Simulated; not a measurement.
# Simulated STM of 1 layer of BaO on Fe(100)

Wanted: filled- and empty-state images of 1 layer of BaO on Fe(100).

Program: an electronic-structure code. Level of theory: plane-wave DFT, PBE-D3(BJ), built-in PAW, in the first sound run; inputs show where later runs differ. Results are calculated unless marked as measured.

## 1. Set-up

The cell holds 10 atoms: 8 Fe, 1 O and 1 Ba. Its edges and angles: a = 3.917 Å, b = 3.917 Å, c = 23.905 Å, α = 90.0°, β = 90.0°, γ = 90.0°. Vacuum lies along c.

## 2. Relaxation

The structure is relaxed first, because levels and dipoles at a surface follow the positions of the outer atoms.

File input.yaml:

```yaml
crystal:
  lattice:
    - [3.91737157, 0.0, 0.0]
    - [0.0, 3.91737157, 0.0]
    - [0.0, 0.0, 23.905]
  atoms:
    - { symbol: Fe, position: [0.0, 0.5, 0.3555741477], spin: 2.5 }
    - { symbol: Fe, position: [0.5, 0.0, 0.3555741477], spin: 2.5 }
    - { symbol: Fe, position: [0.0, 0.0, 0.4156034302], spin: 2.5 }
    - { symbol: Fe, position: [0.5, 0.5, 0.4156034302], spin: 2.5 }
    - { symbol: Fe, position: [0.0, 0.5, 0.4756327128], spin: 2.5 }
    - { symbol: Fe, position: [0.5, 0.0, 0.4756327128], spin: 2.5 }
    - { symbol: Fe, position: [0.0, 0.0, 0.5356619954], spin: 2.5 }
    - { symbol: Fe, position: [0.5, 0.5, 0.5356619954], spin: 2.5 }
    - { symbol: O, position: [0.5, 0.5, 0.6444258523] }
    - { symbol: Ba, position: [0.0, 0.0, 0.6444258523] }
magnetization:
  spin_polarized: true
kpoints:
  mp_grid: { grid: [7, 7, 1] }
hamiltonian:
  xc: pbe
  dispersion: d3bj
scf:
  occupations: { method: fermi_dirac, width: 0.1 }
  convergence: { dr2_threshold: 1.0e-08 }
efield:
  axis: 3
  dipole_correction: true
  ramp_position: 0.97
  ramp_width: 0.06
relax:
  f_tol: 0.015
  max_steps: 90
  constraints: [{ sites: [0, 1, 2, 3] }]
output:
  write_potential: true
  write_density: true
  volumetric_format: npy
```

On the command line:

```sh
$ dft run input.yaml --threads 4 --pin off --max-ram 6144MiB --backend cpu --events-out ev --progress --plain --runs-dir out
```

Planned after this: images and spectra; the same run with other settings. Settings of the main run: cutoff 420 eV, 16×16×1 k-mesh, Fermi-Dirac occupations, smearing width 0.05 eV, collinear spin, surface 1 layer of BaO on Fe(100), biases (-0.05, -0.4, -1.2, 0.05, 0.4, 1.2) V, heights (3, 4.5) Å, PAW set soft 2, starting moments 2.5 2.5 2.5 2.5 2.5 2.5 2.5 2.5 0 0 μB.

Before running: what should come out for the filled states, sample bias -1.2 V, setpoint the mean density at 4.5 Å; and empty states, sample bias +0.4 V, setpoint the mean density at 3 Å?

The bright spots lie over Ba in the filled states and over Ba in the empty states, with corrugations from 0.077 to 0.76 Å. Between 3 and 5 Å the density falls as exp(−2κz) with κ from 0.51 to 0.62 Å⁻¹, so the current drops by a factor of 2.8 to 3.4 per ångström. A spin-polarised tip changes the corrugation; over all biases run the largest change is from 0.76 to 0.63 Å.

- work function: 2.29 eV
- filled states, sample bias -0.05 V, setpoint the mean density at 3 Å: corrugation 0.56 Å, highest over Ba
- filled states, sample bias -0.4 V, setpoint the mean density at 3 Å: corrugation 0.44 Å, highest over Ba
- filled states, sample bias -0.4 V, setpoint the mean density at 4.5 Å: corrugation 0.079 Å, highest over Ba
- filled states, sample bias -1.2 V, setpoint the mean density at 3 Å: corrugation 0.41 Å, highest over Ba
- filled states, sample bias -1.2 V, setpoint the mean density at 4.5 Å: corrugation 0.077 Å, highest over Ba
- empty states, sample bias +0.05 V, setpoint the mean density at 3 Å: corrugation 0.74 Å, highest over Ba
- empty states, sample bias +0.05 V, setpoint the mean density at 4.5 Å: corrugation 0.12 Å, highest over Ba
- empty states, sample bias +0.4 V, setpoint the mean density at 3 Å: corrugation 0.76 Å, highest over Ba
- empty states, sample bias +0.4 V, setpoint the mean density at 4.5 Å: corrugation 0.15 Å, highest over Ba
- empty states, sample bias +1.2 V, setpoint the mean density at 3 Å: corrugation 0.75 Å, highest over Ba
- empty states, sample bias +1.2 V, setpoint the mean density at 4.5 Å: corrugation 0.11 Å, highest over Ba

Windows of 0.1 eV or less hold few states of the mesh, so their images are sensitive to sampling. The Tersoff-Hamann model takes an s-wave tip and leaves out forces between tip and sample. The metal is strained in the plane to fit the layer, and one registry was run. The magnetic order is the one reached from the typed start; other orders were not compared. Spin-orbit coupling is left out, which matters for the bands of elements this heavy. In 2 runs of the series (relax and image) the program warns that electrons reach the sawtooth's ramp, which makes dipole and work function less sure.

Measured cost of this study's runs, whether or not they are used above (PBE-D3(BJ), spin-polarised, BaFe8O, 10 atoms, cutoff 420 eV), all on 4 threads of Intel Xeon Platinum 8488C (Sapphire Rapids), shared host:

| run | k-mesh | wall time |
| --- | --- | --- |
| relaxation of atoms | 7×7×1 | 3 min |
| SCF and DOS | 16×16×1 | 3.7 min |
| SCF (altered settings) | 4×4×1 | 22 s |

[Logs are printed without paths, hosts, clocks, repeated set-up lines and the standing remarks that a program may print on its own settings, such as how far it seeks lower states.]

[Hosts, paths, dates, database ids (printed as entryN), source tags and the programs' standing remarks are cut or masked in the printed files.]
